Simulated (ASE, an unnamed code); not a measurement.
# Settings and their price: CdS(110)/AlN(11-20) interface (296 atoms)

The cell holds 296 atoms: 36 Cd, 36 S, 112 Al and 112 N. Its edges and angles: a = 10.077 Å, b = 21.377 Å, c = 21.617 Å, α = 90.0°, β = 90.0°, γ = 90.0°. It derives from CdS and AlN. Zinc-blende CdS(110), 4 repeat layers, 9 surface cells, strained +0.00 and +0.00 %; wurtzite AlN(11-20), 7 layers, 8 cells, +1.14 and -0.85 %; outer planes 3.06 Å apart and 3.06 Å at the second interface of the periodic stack; not relaxed, displaced by a Gaussian of 0.02 Å. Regions: CdS, 72 atoms (36 Cd and 36 S); AlN, 224 atoms (112 Al and 112 N).

Geometry: as built.

Reference run: Kohn-Sham DFT, PBE, PAW (set soft_2), plane waves (unnamed code), cutoff 420 eV, Γ point, fermi-dirac smearing of 0.025 eV.

| Item | Value |
| --- | --- |
| r.m.s. force component | 0.6629 eV/Å |
| pressure | -0.07958 GPa |
| gap (highest filled to lowest empty level) | 0.5997 eV |
| SCF cycles | 12 |
| time | 8.5 min on 4 threads of Arm Neoverse V1, shared host |

Q: Estimate how much each variant changes the results, and its time and memory.
- support functions low
- functional revPBE
- dispersion D4
- functional RPBE

Each row is set against the plane-wave reference (Kohn-Sham DFT, PBE, PAW (set soft_2), plane waves; r.m.s. force component 0.663 eV/Å). Energies are set beside the reference only for runs with its functional, potentials and electron count. Times are for 4 threads of Arm Neoverse V1, shared host. The reference's time includes grids, which some other runs skip.

```tsv
run	Δ force, r.m.s. (meV/Å)	share of r.m.s. force (%)	Δ energy (meV/atom)	Δ pressure (GPa)	Δ gap (eV)	cycles	time	host memory (GiB)
reference	-	-	-	-	-	12	8.5 min	9.2
support functions low	0.667	0.101	-2.56	-2.0e-4	6.0e-4	18	9.7 min	7.5
functional revPBE	29.3	4.42	-	1.94	0.0441	13	8.2 min	9.2
dispersion D4	20.4	3.08	-	-2.87	0	12	8.4 min	9.2
functional RPBE	38.7	5.83	-	2.59	0.0565	13	8.1 min	9.2
```

Among the changes of functional, dispersion, potentials or spin set against this reference, functional RPBE moves the forces most, by 39 meV/Å r.m.s. (5.8 %). The setting support functions low changes forces by 0.67 meV/Å r.m.s. Differences between support functions and plane waves include what basis error the plane-wave run still has. 

[Logs are printed without paths, hosts, clocks, repeated set-up lines and the standing remarks that a program may print on its own settings, such as how far it seeks lower states.]

[Hosts, paths, dates, database ids (printed as entryN), source tags and the programs' standing remarks are cut or masked in the printed files.]
